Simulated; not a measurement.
**I(V) of Hf(0001) / 6.0 Å vacuum / Sc(0001)**

Do two unlike metals across vacuum rectify? Test case: Hf(0001) / 6.0 Å vacuum / Sc(0001).

Program: an electronic-structure code. Level of theory: plane-wave DFT, PBEsol, PAW files; density and current solved under bias between two reservoirs (Landauer), atoms on ideal sites; PAW set soft_1. Results are calculated unless marked as measured.

**1. Set-up**

The cell holds 19 atoms: 10 Hf and 9 Sc. Its edges and angles: a = 3.197 Å, b = 3.197 Å, c = 65.336 Å, α = 90.0°, β = 90.0°, γ = 120.0°. It derives from Hf and Sc. Regions: left lead, 10 atoms (10 Hf); right lead, 9 atoms (9 Sc). Vacuum lies along c.

**2. The bias sweep**

The density is solved on a 7×7 mesh with one point along the slab's normal, since vacuum closes the cell; the transmission takes a finer 16×16 mesh, because tunnelling weighs small parts of the zone. The current is taken at 300 K, and the energy step of 0.036 eV resolves that Fermi function; the density is filled with the wider smearing of 0.1 eV, which the coarser mesh needs. The outer part of each lead acts as a reservoir. Both signs of the bias are run because the two electrodes differ.

File input.yaml:

```yaml
crystal:
  lattice:
    - [3.1967, 0.0, 0.0]
    - [-1.59835, 2.7684234083, 0.0]
    - [0.0, 0.0, 65.3358937979]
  atoms:
    - { symbol: Hf, position: [0.3333333333, 0.6666666667, 0.1071386583] }
    - { symbol: Hf, position: [0.6666666667, 0.3333333333, 0.1458447944] }
    - { symbol: Hf, position: [0.3333333333, 0.6666666667, 0.1845509306] }
    - { symbol: Hf, position: [0.6666666667, 0.3333333333, 0.2232570667] }
    - { symbol: Hf, position: [0.3333333333, 0.6666666667, 0.2619632028] }
    - { symbol: Hf, position: [0.6666666667, 0.3333333333, 0.300669339] }
    - { symbol: Hf, position: [0.3333333333, 0.6666666667, 0.3393754751] }
    - { symbol: Hf, position: [0.6666666667, 0.3333333333, 0.3780816113] }
    - { symbol: Hf, position: [0.3333333333, 0.6666666667, 0.4167877474] }
    - { symbol: Hf, position: [0.6666666667, 0.3333333333, 0.4554938835] }
    - { symbol: Sc, position: [0.6666666667, 0.3333333333, 0.5473270192] }
    - { symbol: Sc, position: [0.3333333333, 0.6666666667, 0.5905188095] }
    - { symbol: Sc, position: [0.6666666667, 0.3333333333, 0.6337105998] }
    - { symbol: Sc, position: [0.3333333333, 0.6666666667, 0.6769023901] }
    - { symbol: Sc, position: [0.6666666667, 0.3333333333, 0.7200941805] }
    - { symbol: Sc, position: [0.3333333333, 0.6666666667, 0.7632859708] }
    - { symbol: Sc, position: [0.6666666667, 0.3333333333, 0.8064777611] }
    - { symbol: Sc, position: [0.3333333333, 0.6666666667, 0.8496695514] }
    - { symbol: Sc, position: [0.6666666667, 0.3333333333, 0.8928613417] }
kpoints:
  mp_grid: { grid: [7, 7, 1] }
hamiltonian:
  xc: pbesol
  pseudopotentials: { kind: paw, paw: { folder: soft_1 }, xc_functional: pbe }
scf:
  occupations: { method: fermi_dirac, width: 0.1 }
  max_iter: 80
output:
  current_voltage:
    leads: [[4, 6], [13, 15]]
    bias: [0.3, -0.3, 0.6, -0.6]
    kmesh: [16, 16]
    de: 0.036
    electrode_ends: [9, 10]
  write_potential: true
  write_density: true
  volumetric_format: npy
  elf: true
```

Launch:

```
dft run input.yaml --threads 4 --pin off --max-ram 15360MiB --backend cpu --events-out ev --progress --plain --runs-dir out
```

Numbers of over 12 decimals in the logs are rounded to 6 here.

Output:

```text
Engine: dft, aarch64-unknown-linux-gnu
Pseudopotentials: kind: paw
Pseudopotential: Hf, paw, valence charge 26, recommended cutoff 420 eV (normal), soft_1/Hf.paw
Pseudopotential: Sc, paw, valence charge 11, recommended cutoff 420 eV (normal), soft_1/Sc.paw
Functional definition: PBEsol
  exchange = pbesol_x
  correlation = pbesol_c
Crystal: 19 atoms, lattice volume = 578.211 Å³
Basis set: ecut = 420 eV, 11439 PW (Γ)
Bands: 216, of which v1, the nominal top of the filled ones, is band 180 counted from 1 (179 counted from 0)
Symmetry: 6 space group operations
Space group: P3m1 (ITA 156), of the structure as read, at distance tolerance 8.3e-5 Å
k-points: 8 of 49 (time reversal used)
Non-local potential: Hf, projectors of the file, l = 0: 3, l = 1: 2, l = 2: 2, l = 3: 3
Non-local potential: Sc, projectors of the file, l = 0: 3, l = 1: 2, l = 2: 3, l = 3: 1
PAW form: soft (Blöchl's): semilocal exchange-correlation on the pseudo side does not see the compensation charge
PAW frozen core: Hf, regenerated for the run's functional, and the local potential with it (the file was generated under x = pbe(κ = 0.804, μ = 0.219515), c = pbe(β = 0.066725))
PAW frozen core: Sc, regenerated for the run's functional, and the local potential with it (the file was generated under x = pbe(κ = 0.804, μ = 0.219515), c = pbe(β = 0.066725))
PAW one-centre angular grid: Hf, 590 points (default); XC on 64 Gauss nodes
PAW one-centre angular grid: Sc, 590 points (default); XC on 64 Gauss nodes
Initial wavefunctions: pseudopotential atomic-orbital guess
Functional: x = pbesol(κ = 0.804, μ = 0.123457), c = pbesol(β = 0.046)
SCF iter   1: F=—  HF=-174992.524006 eV  |F-HF|=—  |Δ(HF+E_count)|=         —  Δρ=3.46e-2  dr2=2.72e2  ethr=3.10e-3  ⟨swp⟩=5.8  Hψ=5523  notcnv=0
preconditioner: auto → LDOS  [metal: Δε(μ)=0.011 eV  Ē_g=16.666 eV  σ=0.100 eV  W_gap=0.03  n_scr=190 (ndim 8)  ℏωp=27.7 eV  f_vac=0.198  D(μ)=26.59/eV (n_scr^D=280)  β→1.0]
SCF iter   2: F=—  HF=-174991.316225 eV  |F-HF|=—  |Δ(HF+E_count)|=    1.21e0  Δρ=3.42e-2  dr2=5.82e2  ethr=3.10e-3  ⟨swp⟩=6.0  Hψ=4373  notcnv=0
SCF iter   3: F=—  HF=-174986.725138 eV  |F-HF|=—  |Δ(HF+E_count)|=    4.59e0  Δρ=9.52e-3  dr2=1.41e1  ethr=3.10e-3  ⟨swp⟩=5.9  Hψ=4597  notcnv=0
SCF iter   4: F=—  HF=-174986.478433 eV  |F-HF|=—  |Δ(HF+E_count)|=   2.47e-1  Δρ=3.73e-3  dr2=5.20e0  ethr=3.10e-3  ⟨swp⟩=2.8  Hψ=2135  notcnv=0
SCF iter   5: F=—  HF=-174986.473233 eV  |F-HF|=—  |Δ(HF+E_count)|=   5.20e-3  Δρ=2.07e-3  dr2=7.67e-1  ethr=1.45e-3  ⟨swp⟩=2.9  Hψ=2210  notcnv=0
SCF iter   6: F=—  HF=-174986.454249 eV  |F-HF|=—  |Δ(HF+E_count)|=   1.90e-2  Δρ=7.39e-4  dr2=1.55e-1  ethr=2.14e-4  ⟨swp⟩=1.8  Hψ=1736  notcnv=0
SCF iter   7: F=—  HF=-174986.451919 eV  |F-HF|=—  |Δ(HF+E_count)|=   2.33e-3  Δρ=3.10e-4  dr2=1.34e-2  ethr=4.33e-5  ⟨swp⟩=2.0  Hψ=2118  notcnv=0
SCF iter   8: F=—  HF=-174986.451692 eV  |F-HF|=—  |Δ(HF+E_count)|=   2.27e-4  Δρ=1.25e-4  dr2=1.03e-3  ethr=3.73e-6  ⟨swp⟩=1.8  Hψ=2156  notcnv=0
SCF iter   9: F=—  HF=-174986.451648 eV  |F-HF|=—  |Δ(HF+E_count)|=   4.40e-5  Δρ=5.21e-5  dr2=7.44e-4  ethr=2.87e-7  ⟨swp⟩=2.1  Hψ=2465  notcnv=0
SCF iter  10: F=—  HF=-174986.451612 eV  |F-HF|=—  |Δ(HF+E_count)|=   3.58e-5  Δρ=2.43e-5  dr2=1.60e-4  ethr=2.07e-7  ⟨swp⟩=1.1  Hψ=1729  notcnv=0
SCF iter  11: F=—  HF=-174986.451617 eV  |F-HF|=—  |Δ(HF+E_count)|=   4.88e-6  Δρ=9.99e-6  dr2=8.68e-6  ethr=4.46e-8  ⟨swp⟩=1.8  Hψ=2013  notcnv=0
SCF iter  12: F=—  HF=-174986.451303 eV  |F-HF|=—  |Δ(HF+E_count)|=   3.14e-4  Δρ=3.71e-6  dr2=1.01e-6  ethr=2.42e-9  ⟨swp⟩=4.6  Hψ=3482  notcnv=0
SCF iter  13: F=—  HF=-174986.451303 eV  |F-HF|=—  |Δ(HF+E_count)|=   1.11e-7  Δρ=1.57e-6  dr2=1.31e-7  ethr=2.80e-10  ⟨swp⟩=4.6  Hψ=3603  notcnv=0
SCF iter  14: F=-174986.451303 eV  HF=-174986.451303 eV  |F-HF|=3.68e-8  |Δ(HF+E_count)|=   1.60e-8  Δρ=7.78e-7  dr2=4.22e-8  ethr=1.00e-12  ⟨swp⟩=24.1  Hψ=28940  notcnv=9
SCF 1 converged in 14 iterations: F = -174986.451303 eV  dr2 = 4.22e-8
[...]
bias +0 V, iteration  1: dr2 3.39e-1 eV, mean Fermi level 9.5789 eV
bias +0 V, iteration  2: dr2 4.83e-3 eV, mean Fermi level 9.5804 eV
bias +0 V, iteration  3: dr2 1.34e-3 eV, mean Fermi level 9.5804 eV
bias +0 V, iteration  4: dr2 3.27e-4 eV, mean Fermi level 9.5809 eV
bias +0 V, iteration  5: dr2 1.04e-5 eV, mean Fermi level 9.5809 eV
bias +0 V, iteration  6: dr2 2.99e-6 eV, mean Fermi level 9.5811 eV
bias +0 V, iteration  7: dr2 1.35e-7 eV, mean Fermi level 9.5811 eV
bias +0 V, iteration  8: dr2 1.81e-8 eV, mean Fermi level 9.5812 eV
bias +0.3 V, iteration  1: dr2 3.26e2 eV, mean Fermi level 9.6168 eV
bias +0.3 V, iteration  2: dr2 1.28e1 eV, mean Fermi level 9.5980 eV
bias +0.3 V, iteration  3: dr2 1.00e0 eV, mean Fermi level 9.5903 eV
bias +0.3 V, iteration  4: dr2 1.01e-2 eV, mean Fermi level 9.5879 eV
bias +0.3 V, iteration  5: dr2 1.23e-4 eV, mean Fermi level 9.5876 eV
bias +0.3 V, iteration  6: dr2 3.87e-5 eV, mean Fermi level 9.5875 eV
[...]
bias -0.6 V, iteration  6: dr2 1.54e-4 eV, mean Fermi level 9.5835 eV
bias -0.6 V, iteration  7: dr2 3.46e-5 eV, mean Fermi level 9.5836 eV
bias -0.6 V, iteration  8: dr2 3.16e-6 eV, mean Fermi level 9.5836 eV
bias -0.6 V, iteration  9: dr2 3.10e-7 eV, mean Fermi level 9.5836 eV
bias -0.6 V, iteration 10: dr2 5.18e-8 eV, mean Fermi level 9.5836 eV
transmission: 102 of 1020 steps passed
transmission: 204 of 1020 steps passed
[...]
transmission: 1020 of 1020 steps passed
WARN: The input density's exchange-correlation potential varies sharply where the density is thin. Do not read a vacuum level from v_tot or v_xc, or from such a field of the output density. On a cell that repeats whose density bears no net charge and no dipole along the vacuum's axis use v_es (v_loc + v_h of the components); under efield.dipole_correction with no amplitude use v_es + v_field, which holds any external [...]
SCF converged after 14 iterations
Free energy (F): -174986.451303 eV
Harris-Foulkes:  -174986.451303 eV  (|F-HF|=3.68e-8)
Internal energy: -174985.464422 eV  (E = F + TS)
E sigma→0 (E₀):  -174985.957862 eV
Entropy (-TS):   -0.986881 eV (-51.941 meV/atom)
Fermi energy:    9.581985 eV
--- Per-component energies (eV) ---
  E_band       = -3805.195196
  E_kinetic    = 5935.549295
  E_local      = -1440950.223503  (includes V_loc(G=0)·N_el)
  E_nonlocal   = 1946.182129
  E_hartree    = 717447.009816
  E_xc         = -3396.243006
  E_vxc        = -3470.717198  (∫ρ·V_xc dr)
  E_paw        = -84456.765435  (= ΣΔE_a)
  E_vpaw       = -2159.853180  (= ΣTr[D̂ρ^β])
  E_aug_tail   = 0.001306  (compensation charges beyond the density's cutoff)
  E_ewald      = 628475.353187
  E_core_change = 13.671789  (= ΣΔE_core)
  E_smearing   = -0.986881  (= −TS)
  E_closure    = -0.000000  (closes the sum)
  Σ components = -174986.451303   (vs F -174986.451303, Δ=0.00e0)
--- Band table (eV; the first three rows and the last of 8) ---
  k-point 0: bands = [... 176 lower, 10.1578, 10.1916, 10.1990, 10.3706, 10.4582, 10.5262, 10.5437, 10.5437, ... 32 higher]
  k-point 1: bands = [... 176 lower, 9.7728, 9.8324, 9.9121, 9.9926, 10.0214, 10.1292, 10.1797, 10.2832, ... 32 higher]
  k-point 2: bands = [... 176 lower, 9.3931, 9.4682, 9.4852, 9.5919, 9.7549, 9.9157, 9.9517, 10.0078, ... 32 higher]
  k-point 7: bands = [... 176 lower, 9.3157, 9.3346, 9.3981, 9.4413, 9.4482, 9.5068, 9.5379, 9.5913, ... 32 higher]
--- Current–voltage curve ---
  leads      : [4, 6] from 7.00 to 29.76 and [13, 15] from 35.76 to 58.34 Å, reservoirs outside 21.48 and 43.97
  electrodes : end at 29.76 and 35.76 Å
  density    : 377 bands, filled at a thermal energy of 1.000e-1 eV; current at 300 K
  bias (V)   current (A)   every other point   every other energy   edges, levels   drop (V)   electrons moved   misfit (meV)   iterations
        +0      0.0000e0            0.0000e0             0.0000e0        0.0000e0     +0.000            0.00e0          127.1   8
      +0.3     1.6997e-6           1.7000e-6            1.6986e-6      7.6027e-10     +0.258           1.82e-4          101.8   9
      -0.3    -9.5509e-7          -8.3697e-7           -9.5626e-7       6.0854e-9     -0.275          -2.52e-3          138.4   9
      +0.6     4.6722e-6           4.2698e-6            4.6788e-6       9.3349e-9     +0.509           4.84e-5           58.2   10
      -0.6    -2.1927e-6          -2.3766e-6           -2.1931e-6       4.1910e-9     -0.552          -8.13e-3          140.7   10
  At 0 V the conductance is 5.0925e-6 S, 5.7544e13 S/m².
  At 0.3, 0.6 V, more electrons lie in bound states, which couple to no lead and are filled by their side, than have moved since 0 V: before a thin film that holds them the field can be low. See output.current_voltage.electrode_ends.
```

Elapsed: 22 min, on 4 threads of Arm Neoverse V1, shared host; peak memory 5.2 GiB.

Numbers from this step:

```
free energy                               : -174986.4513 eV
energy at zero smearing                   : -174985.9579 eV
Fermi energy                              : 9.582 eV
conductance at 0 V                        : 5.75e13 S/m²
conductance at 0 V per cell               : 0.06573 G₀
current at 0.3 V                          : 1.70e-6 A
voltage drop at 0.3 V                     : 0.2585 V
current at -0.3 V                         : -9.55e-7 A
voltage drop at -0.3 V                    : -0.2751 V
current at 0.6 V                          : 4.67e-6 A
voltage drop at 0.6 V                     : 0.5091 V
current at -0.6 V                         : -2.19e-6 A
voltage drop at -0.6 V                    : -0.5519 V
cell area                                 : 8.850 Å²
I/V at the lowest positive bias, per cell : 0.07312 G₀
```

Cell area 8.850 Å². The current through one cell, I by bias:

| bias (V) | current through one cell, I (μA) |
| --- | --- |
| -0.600 | -2.19 |
| -0.300 | -0.955 |
| 0.000 | 0 |
| 0.300 | 1.70 |
| 0.600 | 4.67 |

Curves for up to five of the biases; the window between the two Fermi levels is ±V/2. Table of transmission per spin, zone mean by energy, zero at the mean Fermi level; read off at these points:

| energy (eV) | 0 V | 0.3 V | -0.3 V | 0.6 V | -0.6 V |
| --- | --- | --- | --- | --- | --- |
| -0.576 | - | - | - | 0.0851 | 2.7e-4 |
| -0.504 | - | - | - | 0.141 | 2.9e-4 |
| -0.468 | - | - | - | 0.165 | 3.3e-4 |
| -0.396 | - | 0.124 | 0.00982 | 0.169 | 4.0e-4 |
| -0.360 | - | 0.125 | 0.00828 | 0.165 | 7.1e-4 |
| -0.288 | 0.111 | 0.122 | 0.0187 | 0.123 | 3.5e-4 |
| -0.216 | 0.0657 | 0.125 | 0.0340 | 0.117 | 3.7e-4 |
| -0.180 | 0.0614 | 0.117 | 0.0455 | 0.124 | 2.2e-4 |
| -0.108 | 0.0670 | 0.0743 | 0.0516 | 0.125 | 0.00844 |
| -0.072 | 0.0676 | 0.0676 | 0.0499 | 0.118 | 0.00484 |
| -0.036 | 0.0682 | 0.0641 | 0.0463 | 0.110 | 0.00940 |
| 0.000 | 0.0680 | 0.0664 | 0.0391 | 0.0851 | 0.0182 |
| 0.072 | 0.0610 | 0.0683 | 0.0300 | 0.0637 | 0.0409 |
| 0.108 | 0.0495 | 0.0679 | 0.0253 | 0.0719 | 0.0545 |
| 0.180 | 0.0232 | 0.0591 | 0.0543 | 0.0878 | 0.108 |
| 0.216 | 0.0264 | 0.0566 | 0.0553 | 0.0948 | 0.107 |
| 0.288 | 0.0397 | 0.0521 | 0.122 | 0.0783 | 0.146 |
| 0.360 | - | 0.0274 | 0.131 | 0.0765 | 0.148 |
| 0.396 | - | 0.0337 | 0.123 | 0.0738 | 0.158 |
| 0.468 | - | - | - | 0.0457 | 0.162 |
| 0.504 | - | - | - | 0.0424 | 0.171 |
| 0.576 | - | - | - | 0.0864 | 0.172 |

Open channels of the leads at 0 V, zone mean against energy, zero at the Fermi level:

| energy (eV) | channels left | channels right |
| --- | --- | --- |
| -0.288 | 0.539 | 0.926 |
| -0.252 | 0.539 | 1.04 |
| -0.216 | 0.586 | 1.05 |
| -0.180 | 0.492 | 1.09 |
| -0.144 | 0.562 | 1.19 |
| -0.108 | 0.656 | 1.23 |
| -0.072 | 0.656 | 1.33 |
| -0.036 | 0.656 | 1.33 |
| 0.000 | 0.664 | 1.27 |
| 0.036 | 0.688 | 1.20 |
| 0.072 | 0.711 | 1.29 |
| 0.108 | 0.734 | 1.08 |
| 0.144 | 0.781 | 1.04 |
| 0.180 | 0.707 | 0.730 |
| 0.216 | 0.828 | 0.590 |
| 0.252 | 0.992 | 0.637 |
| 0.288 | 1.09 | 0.590 |

Table of Hartree potential energy less that at 0 V, planar mean by z:

| z (Å) | 0.3 V (eV) | -0.3 V (eV) | 0.6 V (eV) | -0.6 V (eV) |
| --- | --- | --- | --- | --- |
| 0.0 | 0.0061 | -0.00107 | 0.0152 | 0.00125 |
| 2.5 | 0.0876 | -0.0842 | 0.179 | -0.165 |
| 5.0 | 0.156 | -0.153 | 0.317 | -0.302 |
| 7.5 | 0.157 | -0.150 | 0.318 | -0.297 |
| 10.0 | 0.156 | -0.151 | 0.317 | -0.298 |
| 12.5 | 0.156 | -0.150 | 0.315 | -0.297 |
| 15.0 | 0.153 | -0.148 | 0.309 | -0.293 |
| 17.5 | 0.149 | -0.145 | 0.301 | -0.284 |
| 20.0 | 0.140 | -0.136 | 0.277 | -0.269 |
| 22.5 | 0.129 | -0.135 | 0.253 | -0.268 |
| 25.0 | 0.123 | -0.131 | 0.244 | -0.258 |
| 27.5 | 0.0879 | -0.110 | 0.164 | -0.234 |
| 30.0 | 0.0840 | -0.120 | 0.169 | -0.261 |
| 32.5 | -0.0193 | -0.0641 | -0.113 | -0.184 |
| 35.0 | -0.0933 | 0.141 | -0.150 | 0.307 |
| 37.5 | -0.119 | 0.127 | -0.238 | 0.265 |
| 40.0 | -0.128 | 0.132 | -0.256 | 0.270 |
| 42.5 | -0.130 | 0.135 | -0.262 | 0.273 |
| 45.0 | -0.131 | 0.141 | -0.259 | 0.282 |
| 47.5 | -0.136 | 0.146 | -0.270 | 0.293 |
| 50.0 | -0.142 | 0.148 | -0.279 | 0.300 |
| 52.5 | -0.144 | 0.149 | -0.283 | 0.302 |
| 55.0 | -0.144 | 0.150 | -0.283 | 0.303 |
| 57.5 | -0.144 | 0.150 | -0.283 | 0.304 |
| 60.0 | -0.148 | 0.155 | -0.292 | 0.312 |
| 62.5 | -0.0860 | 0.0931 | -0.170 | 0.190 |
| 65.0 | -0.00487 | 0.0101 | -0.00688 | 0.0237 |

Valence density in the ca plane at fractional y = 0.333, with atoms of Hf and Sc within 0.2 Å of it. It is the smooth field of the valence electrons, not physical close to the nuclei.

Ten steps, logarithmic in the rise over the least value, from '0' (0 e/Å³) to '9' (48 e/Å³), each cell a mean:
```
33100000000013321000000000000122100000000000
87310000000137862000000000002455200000000001
98410000000148973000000000002565310000000001
76310000000136752000000000001454200000000001
32100001000012321000000000000121000000000000
00000011100000000000000000000000000001100000
00000012110000000000000000000000000001110000
10000011100001100000000000000000000000100000
```
Columns run along c (16.0 Å, from fractional 0.38 to 0.62 of the cell), rows up along a (3.2 Å). Atoms in or near the plane, at fractional coordinates: Hf at (0.46, 0.67), Sc at (0.55, 0.67).

ELF in the ca plane at fractional y = 0.333, with atoms of Hf and Sc within 0.2 Å of it. It is the smooth field of the valence electrons, not physical close to the nuclei.

Ten even steps from '0' (0.02) to '9' (0.86), each cell a mean:
```
65213322233225652111100011101465213421113421
99624666674269985101100000004756612665556512
99734778884279996100000000006614712677777513
98524555564259985101100000004767512565455512
54223222233224542112100011101354113421112431
11233123213422122343210013432111244211211353
23452134212443334554210013554323455212321365
11233122213322212333210012321111234211111343
```
Columns run along c (16.0 Å, from fractional 0.38 to 0.62 of the cell), rows up along a (3.2 Å). Atoms in or near the plane, at fractional coordinates: Hf at (0.46, 0.67), Sc at (0.55, 0.67).

Electrostatic potential energy in the ca plane at fractional y = 0.333, with atoms of Hf and Sc within 0.2 Å of it. With pseudopotentials it is smooth inside the atoms' cores, unlike the true potential.

Ten even steps from '0' (-26 eV) to '9' (14 eV), each cell a mean:
```
12578887888752136899999999986423689988888987
10268999998610102789999999874000278999999986
41158999998501311689999999872000168999999985
10268988998620003789999999874000378999899986
23688877788863246899999999987534689988788998
77888755678987778999999999998878899876678999
88998754578998889999999999999888999875568999
67888765678887678999999999998777899886678999
```
Columns run along c (16.0 Å, from fractional 0.38 to 0.62 of the cell; values clipped at the 3rd and 97th percentile), rows up along a (3.2 Å). Atoms in or near the plane, at fractional coordinates: Hf at (0.46, 0.67), Sc at (0.55, 0.67).

The biased cycles converged, and the potential of a lead differs from one period to the next by at most 141 meV, more than the few hundredths of an eV wanted.

By hand: at 0.6 V the transmission averages 0.100 per spin between −V/2 and V/2, so I ≈ G0 T V = 7.748×10⁻⁵ S × 0.100 × 0.6 V = 4.7e-6 A, against 4.7e-6 A from the program's sum.

**3. Slope of the curve**

This step: plane-wave DFT, PBEsol, PAW files; density and current solved under bias between two reservoirs (Landauer), differences of the sweep; PAW set soft_1.

Table of dI/dV by differences by bias:

| bias (V) | dI/dV by differences (G0 a cell) |
| --- | --- |
| -0.450 | 0.0532 |
| -0.150 | 0.0411 |
| 0.150 | 0.0731 |
| 0.450 | 0.128 |

Rectification, by row:

| \|V\| (V) | I(+V) / \|I(-V)\| |
| --- | --- |
| 0.3 | 1.78 |
| 0.6 | 2.131 |

**4. Summary of results**

| Item | Value |
| --- | --- |
| conductance at 0 V | 5.8e13 S/m² |
| current density at -0.6 V | -2.48e13 A/m² |
| current density at -0.3 V | -1.08e13 A/m² |
| current density at 0.3 V | 1.92e13 A/m² |
| current density at 0.6 V | 5.28e13 A/m² |
| voltage drop at 0.6 V | 0.509 V |

The junction passes 5.3e13 A/m² at 0.6 V and has a conductance of 5.8e13 S/m² at 0 V. With 0.066 G0 per surface cell the junction lies between tunnelling and contact. 84.9 % of the bias falls between the cuts in the two leads at 0.6 V, the rest at the reservoirs. From 0.3 to 0.6 V in size, I/V changes by a factor of 1.4 on the positive branch (superlinear) and 1.1 on the negative one (near linear). At ±0.6 V the current is 2.1 times larger when the lower lead has the higher Fermi level, and the half mesh gives the same sense (1.8). At 0.6 V over twice as many electrons sit in bound states, filled by the side they lie on, as have moved at the junction, so that rule weighs in the charge and the field there. The leads' potential fails to repeat by up to 141 meV, more than the few hundredths of an eV wanted. On every other k-point the current differs by up to 12 % (at -0.3 V), so the mesh isn't converged. Spin-orbit coupling is left out, which matters for Hf. Sc(0001) is compressed by 3.4 % in plane to fit Hf(0001), at its own atomic volume.

[Logs are printed without paths, hosts, clocks, repeated set-up lines and the standing remarks that a program may print on its own settings, such as how far it seeks lower states.]

[Hosts, paths, dates, database ids (printed as entryN), source tags and the programs' standing remarks are cut or masked in the printed files.]
